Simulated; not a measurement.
**The Zr2CF2 MXene monolayer between two gates**

Wanted: Fermi level and gate voltage of the Zr2CF2 MXene monolayer as it is charged.

Main program and level: unnamed code; plane-wave DFT, PBE-D3(BJ), built-in PAW, in the first sound run; inputs show where later runs differ.

### 1. Starting point

The cell holds 5 atoms: 2 F, 2 Zr and 1 C. Its edges and angles: a = 3.289 Å, b = 3.289 Å, c = 40.191 Å, α = 90.0°, β = 90.0°, γ = 120.0°. Vacuum lies along c.

### 2. Relaxation

The starting cell is a guess, so the in-plane lattice and the atoms are relaxed first, with the slab cut off from its images along the normal.

The input, input.yaml:

```yaml
crystal:
  lattice:
    - [3.289, 0.0, 0.0]
    - [-1.6445, 2.848357553, 0.0]
    - [0.0, 0.0, 40.1906824045]
  atoms:
    - { symbol: F, position: [0.3333333333, 0.6666666667, 0.4428887228] }
    - { symbol: Zr, position: [0.6666666667, 0.3333333333, 0.4677101334] }
    - { symbol: C, position: [0.0, 0.0, 0.5] }
    - { symbol: Zr, position: [0.3333333333, 0.6666666667, 0.5322898666] }
    - { symbol: F, position: [0.6666666667, 0.3333333333, 0.5571112772] }
  periodic: [true, true, false]
kpoints:
  mp_grid: { grid: [12, 12, 1] }
hamiltonian:
  xc: pbe
  dispersion: d3bj
scf:
  occupations: { method: fermi_dirac, width: 0.05 }
  convergence: { dr2_threshold: 1.0e-09 }
relax:
  f_tol: 0.004
  max_steps: 90
  cell: {}
output:
  write_potential: true
  write_density: true
  volumetric_format: npy
```

Launch:

```console
> dft run input.yaml --threads 4 --pin off --max-ram 6144MiB --backend cpu --events-out ev --progress --plain --runs-dir out
```

Numbers of over 12 decimals in the logs are rounded to 6 here.

Log:

```text
Warning: relax.cell: scf.convergence.dr2_threshold = 1e-9 eV is looser than the 2.34865266811e-10 eV advised for a relaxation that steers and ends on the stress (1e-10 eV for each atom of the cell: 5, times the square of relax.cell.stress_2d_tol = 0.05 N/m over 14.6 Å (the atoms' height at the walk's start and 5 Å past either face), 3.427e-2 GPa, over a crystal's default 0.05). What an SCF threshold leaves in a stress goes as its square root, and in the free energy as the threshold itself, and one threshold admits the most on a small cell: [figures from the program's tests cut] Set scf.convergence.dr2_threshold to 2.34865266811e-10 eV or tighter. [rest of the remark cut]
Engine: dft, x86_64-unknown-linux-gnu
Pseudopotentials: kind: paw
Pseudopotential: F, paw, valence charge 7, recommended cutoff 420 eV (normal), F.paw
Pseudopotential: Zr, paw, valence charge 12, recommended cutoff 420 eV (normal), Zr.paw
Pseudopotential: C, paw, valence charge 4, recommended cutoff 420 eV (normal), C.paw
Functional definition: PBE
  parameter kappa = 0.804
  parameter beta = 0.066725
  exchange = pbe_x(kappa = kappa, mu = beta*pi^2/3)
  correlation = pbe_c(beta = beta)
Crystal: 5 atoms, lattice volume = 376.516 Å³
Basis set: ecut = 420 eV, 7479 PW (Γ), exchange–correlation on 48×48×540 points (8 copies of the dense FFT grid, shifted against one another)
Bands: 26, of which v1, the nominal top of the filled ones, is band 21 counted from 1 (20 counted from 0)
Symmetry: 12 space group operations
Space group: P-3m1 (ITA 164), of the structure as read, at distance tolerance 7.2e-5 Å
k-points: 19 of 144
Non-local potential: F, projectors of the file, l = 0: 2, l = 1: 2, l = 2: 1
Non-local potential: Zr, projectors of the file, l = 0: 3, l = 1: 2, l = 2: 2, l = 3: 2
Non-local potential: C, projectors of the file, l = 0: 2, l = 1: 2, l = 2: 1
PAW form: soft (Blöchl's): semilocal exchange-correlation on the pseudo side does not see the compensation charge
PAW one-centre angular grid: F, 110 points (default); XC on 64 Gauss nodes
PAW one-centre angular grid: Zr, 590 points (default); XC on 64 Gauss nodes
PAW one-centre angular grid: C, 110 points (default); XC on 64 Gauss nodes
Initial density: superposition of atomic densities (neutral atoms: chi_scale 0, normalization atom), corrected by the library's trained network
Initial wavefunctions: pseudopotential atomic-orbital guess
Functional: x = pbe(κ = 0.804, μ = 0.219515), c = pbe(β = 0.066725)
SCF iter   1: F=—  HF=-10240.911794 eV  |F-HF|=—  |Δ(HF+E_count)|=         —  Δρ=2.94e-3  dr2=5.77e-2  ethr=1.77e-3  ⟨swp⟩=11.4  Hψ=3471  notcnv=0
preconditioner: auto → LDOS  [metal: Δε(μ)=0.102 eV  Ē_g=8.892 eV  σ=0.050 eV  W_gap=0.46  n_scr=24 (ndim 8)  ℏωp=9.0 eV  f_vac=0.810  D(μ)=1.17/eV (n_scr^D=8)  β→1.0]
SCF iter   2: F=—  HF=-10240.911620 eV  |F-HF|=—  |Δ(HF+E_count)|=   1.74e-4  Δρ=3.18e-3  dr2=3.30e-2  ethr=1.37e-4  ⟨swp⟩=5.1  Hψ=1461  notcnv=0  defer=4
SCF iter   3: F=—  HF=-10240.902173 eV  |F-HF|=—  |Δ(HF+E_count)|=   9.45e-3  Δρ=7.80e-4  dr2=1.99e-3  ethr=7.86e-5  ⟨swp⟩=3.7  Hψ=1117  notcnv=0  defer=5
SCF iter   4: F=—  HF=-10240.901683 eV  |F-HF|=—  |Δ(HF+E_count)|=   4.89e-4  Δρ=1.21e-4  dr2=1.22e-4  ethr=4.73e-6  ⟨swp⟩=3.5  Hψ=1046  notcnv=0  defer=4
SCF iter   5: F=—  HF=-10240.901686 eV  |F-HF|=—  |Δ(HF+E_count)|=   2.48e-6  Δρ=6.14e-5  dr2=1.75e-5  ethr=2.91e-7  ⟨swp⟩=3.4  Hψ=1125  notcnv=0  defer=4
SCF iter   6: F=—  HF=-10240.901561 eV  |F-HF|=—  |Δ(HF+E_count)|=   1.25e-4  Δρ=1.53e-5  dr2=5.53e-7  ethr=4.17e-8  ⟨swp⟩=3.1  Hψ=917  notcnv=0  defer=4
SCF iter   7: F=—  HF=-10240.901447 eV  |F-HF|=—  |Δ(HF+E_count)|=   1.14e-4  Δρ=4.62e-6  dr2=5.17e-8  ethr=1.32e-9  ⟨swp⟩=3.4  Hψ=1136  notcnv=0  defer=4
SCF iter   8: F=—  HF=-10240.901447 eV  |F-HF|=—  |Δ(HF+E_count)|=   2.32e-7  Δρ=7.51e-7  dr2=1.60e-9  ethr=1.23e-10  ⟨swp⟩=3.9  Hψ=1164  notcnv=0  defer=4
SCF iter   9: F=-10240.901447 eV  HF=-10240.901447 eV  |F-HF|=1.27e-9  |Δ(HF+E_count)|=   8.49e-9  Δρ=1.82e-7  dr2=8.89e-11  ethr=2.38e-12  ⟨swp⟩=12.2  Hψ=4024  notcnv=0
SCF 1 converged in 9 iterations: F = -10240.901447 eV  dr2 = 8.89e-11
  greatest PAW one-centre occupation: 0.996 electrons in one spin orbital (limit 2), on the Zr atom at site 3 (counted from 0), in its partial waves of l = 0
relax step   1: F+E_penalty+E_count = -10240.90144691 eV  Δ(F+E_penalty+E_count) = +0.000e0 eV  max|allowed force component| = 4.212e0 eV/Å  Δτ_max = 0.0000 Å  P = +8.929 N/m  Ω = 376.516 Å³  fix = [c, alpha, beta]  reactions: c +0.000 N/m  (9 SCF iters, accepted)
Crystal: 5 atoms, lattice volume = 373.685 Å³
Basis set: ecut = 420 eV, 7443 PW (Γ), exchange–correlation on 48×48×540 points (8 copies of the dense FFT grid, shifted against one another)
Initial density: handed on by an earlier stage of this run
Initial wavefunctions: those handed on with the density
iter 1 solved again at ethr=1.84e-3 eV; its pass at ethr=3.10e-3 eV (dr2=7.73e-1 eV) is discarded
SCF iter   1: F=—  HF=-10242.228754 eV  |F-HF|=—  |Δ(HF+E_count)|=         —  Δρ=1.10e-2  dr2=7.78e-1  ethr=1.84e-3  ⟨swp⟩=1.6  Hψ=4073  notcnv=0
preconditioner: auto → LDOS  [metal: Δε(μ)=0.089 eV  Ē_g=8.726 eV  σ=0.050 eV  W_gap=0.36  n_scr=24 (ndim 8)  ℏωp=9.0 eV  f_vac=0.816  D(μ)=1.30/eV (n_scr^D=10)  β→1.0]
SCF iter   2: F=—  HF=-10242.028926 eV  |F-HF|=—  |Δ(HF+E_count)|=   2.00e-1  Δρ=7.72e-3  dr2=2.79e-1  ethr=1.84e-3  ⟨swp⟩=5.6  Hψ=1604  notcnv=0  defer=2
SCF iter   3: F=—  HF=-10241.940745 eV  |F-HF|=—  |Δ(HF+E_count)|=   8.82e-2  Δρ=1.77e-3  dr2=1.41e-2  ethr=6.64e-4  ⟨swp⟩=3.7  Hψ=1149  notcnv=0  defer=6
SCF iter   4: F=—  HF=-10241.939249 eV  |F-HF|=—  |Δ(HF+E_count)|=   1.50e-3  Δρ=5.05e-4  dr2=7.75e-4  ethr=3.37e-5  ⟨swp⟩=2.9  Hψ=1020  notcnv=0  defer=6
SCF iter   5: F=—  HF=-10241.939468 eV  |F-HF|=—  |Δ(HF+E_count)|=   2.19e-4  Δρ=1.45e-4  dr2=5.95e-5  ethr=1.84e-6  ⟨swp⟩=3.4  Hψ=1135  notcnv=0  defer=6
SCF iter   6: F=—  HF=-10241.939502 eV  |F-HF|=—  |Δ(HF+E_count)|=   3.45e-5  Δρ=9.03e-5  dr2=1.80e-5  ethr=1.42e-7  ⟨swp⟩=3.4  Hψ=1121  notcnv=0  defer=6
SCF iter   7: F=—  HF=-10241.939502 eV  |F-HF|=—  |Δ(HF+E_count)|=   3.23e-7  Δρ=1.31e-5  dr2=4.06e-7  ethr=4.28e-8  ⟨swp⟩=2.8  Hψ=917  notcnv=0  defer=6
SCF iter   8: F=—  HF=-10241.939387 eV  |F-HF|=—  |Δ(HF+E_count)|=   1.14e-4  Δρ=2.82e-6  dr2=2.54e-8  ethr=9.66e-10  ⟨swp⟩=3.7  Hψ=1201  notcnv=0  defer=6
SCF iter   9: F=—  HF=-10241.939387 eV  |F-HF|=—  |Δ(HF+E_count)|=   8.67e-8  Δρ=9.07e-7  dr2=2.75e-9  ethr=6.04e-11  ⟨swp⟩=3.3  Hψ=1145  notcnv=0  defer=6
[...]
SCF iter   2: F=—  HF=-10242.020677 eV  |F-HF|=—  |Δ(HF+E_count)|=   3.24e-2  Δρ=4.90e-3  dr2=1.05e-1  ethr=6.67e-4  ⟨swp⟩=4.9  Hψ=1218  notcnv=0  defer=1
SCF iter   3: F=—  HF=-10241.998506 eV  |F-HF|=—  |Δ(HF+E_count)|=   2.22e-2  Δρ=1.43e-3  dr2=9.43e-3  ethr=2.51e-4  ⟨swp⟩=3.1  Hψ=1109  notcnv=0  defer=7
SCF iter   4: F=—  HF=-10241.996994 eV  |F-HF|=—  |Δ(HF+E_count)|=   1.51e-3  Δρ=2.78e-4  dr2=2.05e-4  ethr=2.25e-5  ⟨swp⟩=2.9  Hψ=945  notcnv=0  defer=7
SCF iter   5: F=—  HF=-10241.997132 eV  |F-HF|=—  |Δ(HF+E_count)|=   1.38e-4  Δρ=9.57e-5  dr2=2.21e-5  ethr=4.88e-7  ⟨swp⟩=3.9  Hψ=1205  notcnv=0  defer=7
SCF iter   6: F=—  HF=-10241.997284 eV  |F-HF|=—  |Δ(HF+E_count)|=   1.51e-4  Δρ=2.97e-5  dr2=2.59e-6  ethr=5.27e-8  ⟨swp⟩=3.1  Hψ=1069  notcnv=0  defer=7
SCF iter   7: F=—  HF=-10241.997170 eV  |F-HF|=—  |Δ(HF+E_count)|=   1.14e-4  Δρ=8.74e-6  dr2=1.70e-7  ethr=6.16e-9  ⟨swp⟩=3.5  Hψ=1154  notcnv=0  defer=7
SCF iter   8: F=—  HF=-10241.997170 eV  |F-HF|=—  |Δ(HF+E_count)|=   2.50e-7  Δρ=2.21e-6  dr2=1.01e-8  ethr=4.04e-10  ⟨swp⟩=3.3  Hψ=1100  notcnv=0  defer=7
SCF iter   9: F=—  HF=-10241.997170 eV  |F-HF|=—  |Δ(HF+E_count)|=   1.17e-7  Δρ=9.52e-7  dr2=2.89e-9  ethr=2.38e-12  ⟨swp⟩=13.6  Hψ=4645  notcnv=0
SCF iter  10: F=-10241.997170 eV  HF=-10241.997170 eV  |F-HF|=1.01e-8  |Δ(HF+E_count)|=   2.16e-8  Δρ=2.16e-7  dr2=1.17e-10  ethr=2.38e-12  ⟨swp⟩=11.9  Hψ=4015  notcnv=0
SCF 3 converged in 10 iterations: F = -10241.997170 eV  dr2 = 1.17e-10
relax step   3: F+E_penalty+E_count = -10241.99717004 eV  Δ(F+E_penalty+E_count) = -5.778e-2 eV  max|allowed force component| = 3.885e-1 eV/Å  Δτ_max = 0.1979 Å  P = +1.459 N/m  Ω = 361.724 Å³  energy of the carried Pulay correction = +6.771e-3 eV  fix = [c, alpha, beta]  reactions: c +0.000 N/m  (10 SCF iters, accepted)
[...]
relax step   4: F+E_penalty+E_count = -10242.07744184 eV  Δ(F+E_penalty+E_count) = -8.027e-2 eV  max|allowed force component| = 3.141e-1 eV/Å  Δτ_max = 0.1077 Å  P = +0.493 N/m  Ω = 372.301 Å³  energy of the carried Pulay correction = +1.902e-3 eV  fix = [c, alpha, beta]  reactions: c +0.000 N/m  (9 SCF iters, accepted)
[...]
relax step   5: F+E_penalty+E_count = -10242.07993619 eV  Δ(F+E_penalty+E_count) = -2.494e-3 eV  max|allowed force component| = 7.975e-2 eV/Å  Δτ_max = 0.0185 Å  P = -0.406 N/m  Ω = 376.163 Å³  energy of the carried Pulay correction = +1.586e-4 eV  fix = [c, alpha, beta]  reactions: c -0.000 N/m  (7 SCF iters, accepted)
[...]
relax step   6: F+E_penalty+E_count = -10242.08117217 eV  Δ(F+E_penalty+E_count) = -1.236e-3 eV  max|allowed force component| = 1.500e-3 eV/Å  Δτ_max = 0.0037 Å  P = -0.020 N/m  Ω = 374.890 Å³  energy of the carried Pulay correction = +7.312e-4 eV  fix = [c, alpha, beta]  reactions: c -0.000 N/m  (7 SCF iters, accepted)
Initial wavefunctions: pseudopotential atomic-orbital guess (no wavefunctions were taken with the density)
iter 1 solved again at ethr=2.40e-8 eV; its pass at ethr=3.10e-3 eV (dr2=1.01e-5 eV) is discarded
SCF iter   1: F=—  HF=-10242.080551 eV  |F-HF|=—  |Δ(HF+E_count)|=         —  Δρ=1.51e-5  dr2=1.28e-7  ethr=2.40e-8  ⟨swp⟩=7.8  Hψ=6003  notcnv=0
preconditioner: auto → LDOS  [metal: Δε(μ)=0.060 eV  Ē_g=8.297 eV  σ=0.050 eV  W_gap=0.28  n_scr=24 (ndim 8)  ℏωp=9.0 eV  f_vac=0.807  D(μ)=1.40/eV (n_scr^D=10)  β→1.0]
SCF iter   2: F=—  HF=-10242.080443 eV  |F-HF|=—  |Δ(HF+E_count)|=   1.07e-4  Δρ=8.81e-6  dr2=1.54e-7  ethr=3.05e-10  ⟨swp⟩=3.8  Hψ=1319  notcnv=0
SCF iter   3: F=—  HF=-10242.080443 eV  |F-HF|=—  |Δ(HF+E_count)|=   4.19e-8  Δρ=1.87e-6  dr2=7.08e-9  ethr=3.05e-10  ⟨swp⟩=2.6  Hψ=879  notcnv=0
SCF iter   4: F=-10242.080443 eV  HF=-10242.080443 eV  |F-HF|=5.69e-10  |Δ(HF+E_count)|=   9.47e-9  Δρ=2.70e-7  dr2=2.16e-10  ethr=2.38e-12  ⟨swp⟩=14.5  Hψ=5203  notcnv=0
SCF 7 converged in 4 iterations: F = -10242.080443 eV  dr2 = 2.16e-10
relax step   7: F+E_penalty+E_count = -10242.08044323 eV  Δ(F+E_penalty+E_count) = +7.289e-4 eV  max|allowed force component| = 1.376e-3 eV/Å  Δτ_max = 0.0000 Å  P = -0.015 N/m  Ω = 374.890 Å³  fix = [c, alpha, beta]  reactions: c -0.000 N/m  stress off target by 1.55e-2 N/m on what of the cell is left free  SCF on the basis re-selected at this cell (its energy is not comparable with the rows above)  (4 SCF iters)
basis re-selected at this cell: Δ(F+E_penalty+E_count) = +7.289e-4 eV, ΔP = +0.004 N/m vs the last step (what re-selecting the basis moved, of the pressure what is left beyond the Pulay correction that the steps carried, after the strain that the cell walked since its last selection, with what the two solves' SCF thresholds leave and, on support functions, any second-order correction that the steps lacked; it is no m [...]
WARN: The output density's exchange-correlation potential varies sharply where the density is thin. Do not read a vacuum level from v_tot or v_xc, or from such a field of the output density. On a cell that repeats whose density bears no net charge and no dipole along the vacuum's axis use v_es (v_loc + v_h of the components); under efield.dipole_correction with no amplitude use v_es + v_field, which holds any externa [...]
SCF converged after 4 iterations
Free energy (F): -10242.080443 eV
Harris-Foulkes:  -10242.080443 eV  (|F-HF|=5.69e-10)
Internal energy: -10242.068787 eV  (E = F + TS)
E sigma→0 (E₀):  -10242.074615 eV
Entropy (-TS):   -0.011656 eV (-2.331 meV/atom)
Fermi energy:    -3.985408 eV
--- Per-component energies (eV) ---
  E_band       = -928.061984
  E_kinetic    = 1173.698066
  E_local      = -138643.583879  (includes V_loc(G=0)·N_el)
  E_nonlocal   = 330.953205
  E_hartree    = 68579.629367
  E_xc         = -534.620685
  E_vxc        = -650.833401  (∫ρ·V_xc dr)
  E_paw        = -6406.928121  (= ΣΔE_a)
  E_vpaw       = -297.558587  (= ΣTr[D̂ρ^β])
  E_aug_tail   = 0.004133  (compensation charges beyond the density's cutoff)
  E_ewald      = 65259.783890
  E_disp       = -1.004764  (pairwise vdW)
  E_smearing   = -0.011656  (= −TS)
  E_closure    = -0.000000  (closes the sum)
  Σ components = -10242.080443   (vs F -10242.080443, Δ=0.00e0)
--- Forces (eV/Å), atoms counted from 1 ---
  atom   1  F      0.00000000    -0.00000000    -0.00137570
  atom   2  Zr     0.00000000    -0.00000000    -0.00110155
  atom   3  C      0.00000000    -0.00000000     0.00000000
  atom   4  Zr    -0.00000000     0.00000000     0.00110155
  atom   5  F      0.00000000     0.00000000     0.00137570
  max |Σ_I F_I| component: 9.25e-18 eV/Å
--- 2D stress c σ (N/m, compression-positive) ---
       -0.015456       0.000000      -0.000000
        0.000000      -0.015456      -0.000000
       -0.000000      -0.000000      -0.000000
  P = ½ c Tr σ = -0.0155 N/m
--- Band table (eV; the first three rows and the last of 19) ---
  k-point 0: bands = [... 17 lower, -8.2962, -7.0603, -7.0603, -3.8001, -3.8001, -3.5880, -2.0822, -1.7140, ... 1 higher]
  k-point 1: bands = [... 17 lower, -8.2260, -7.2507, -7.0758, -4.0598, -3.6516, -3.5187, -1.9349, -1.8126, ... 1 higher]
  k-point 2: bands = [... 17 lower, -8.0640, -7.6421, -7.0999, -4.6252, -3.2816, -3.2269, -1.9724, -1.8813, ... 1 higher]
  k-point 18: bands = [... 17 lower, -8.0975, -8.0975, -7.3798, -3.5632, -2.7429, -2.7429, -1.3788, -0.8829, ... 1 higher]
  the weakly bound empty levels are not read free of the cell's end (no_gap_told)
--- Relaxed structure (6 steps of the walk, 6 accepted, 1 SCFs on fresh bases) ---
  F+E_penalty+E_count = -10242.08044323 eV   max|allowed force component| = 1.376e-3 eV/Å   (the final SCF, on the basis selected at the relaxed cell)
  cell:  # Å, volume = 374.8905 Å³
    - [3.281891, 0.0, 0]
    - [-1.640946, 2.842201, 0]
    - [0, 0, 40.1906824045]
  atoms:
    - { symbol: F, position: [0.333333, 0.666667, 0.436103] }
    - { symbol: Zr, position: [0.666667, 0.333333, 0.469332] }
    - { symbol: C, position: [0, 0, 0.5] }
    - { symbol: Zr, position: [0.333333, 0.666667, 0.530668] }
    - { symbol: F, position: [0.666667, 0.333333, 0.563897] }
```

Wall time 13 s (4 threads of Intel Xeon 6975P-C (Granite Rapids), shared host); peak memory 0.88 GiB; 50 s of CPU time.

Step by step:

```csv
step,energy less that of the first step (eV),largest force component (eV/Å),volume (Å³)
1,0.0000,4.2122,376.52
2,-1.0379,1.8452,373.68
3,-1.0957,0.3885,361.72
4,-1.1760,0.3141,372.30
5,-1.1785,0.0798,376.16
6,-1.1797,0.0015,374.89
7*,-1.1790,0.0014,374.89
```

Relaxation steps marked * repeat the geometry before them on a plane-wave basis chosen anew for their cell, so energy and pressure can jump there.

The run keeps the 12 symmetry operations that it works with, so distortions that break them were not tested.

```
cell as run  before  after  change
      a (Å)   3.289  3.282  -0.2 %
      b (Å)   3.289  3.282  -0.2 %
```

The atoms that moved most (Å, along periodic axes as changes of fractional coordinates times the final cell, across vacuum about the mean position):

```
atom     dx     dy      dz  length
  F5  0.000  0.000   0.273   0.273
  F1  0.000  0.000  -0.273   0.273
 Zr4  0.000  0.000  -0.065   0.065
 Zr2  0.000  0.000   0.065   0.065
```

The relaxed structure:

```xyz
5
Lattice="3.2819 0.0000 0.0000 -1.6409 2.8422 0.0000 0.0000 0.0000 40.1907" Properties=species:S:1:pos:R:3
F     0.0000    1.8948   17.5273
Zr    1.6409    0.9474   18.8628
C     0.0000    0.0000   20.0953
Zr    0.0000    1.8948   21.3279
F     1.6409    0.9474   22.6634
```

Numbers from this step:

```yaml
energy_at_zero_smearing: -10242.0746 eV
```

The lattice constant a goes from 3.289 to 3.282 Å.

[end of part 1 of 3]

[Logs are printed without paths, hosts, clocks, repeated set-up lines and the standing remarks that a program may print on its own settings, such as how far it seeks lower states.]

[Hosts, paths, dates, database ids (printed as entryN), source tags and the programs' standing remarks are cut or masked in the printed files.]

[Maps of the electrostatic potential energy from the program leave out the sawtooth potential of an applied field or a dipole correction, so their vacuum need not be flat; planar profiles and work functions include it.]
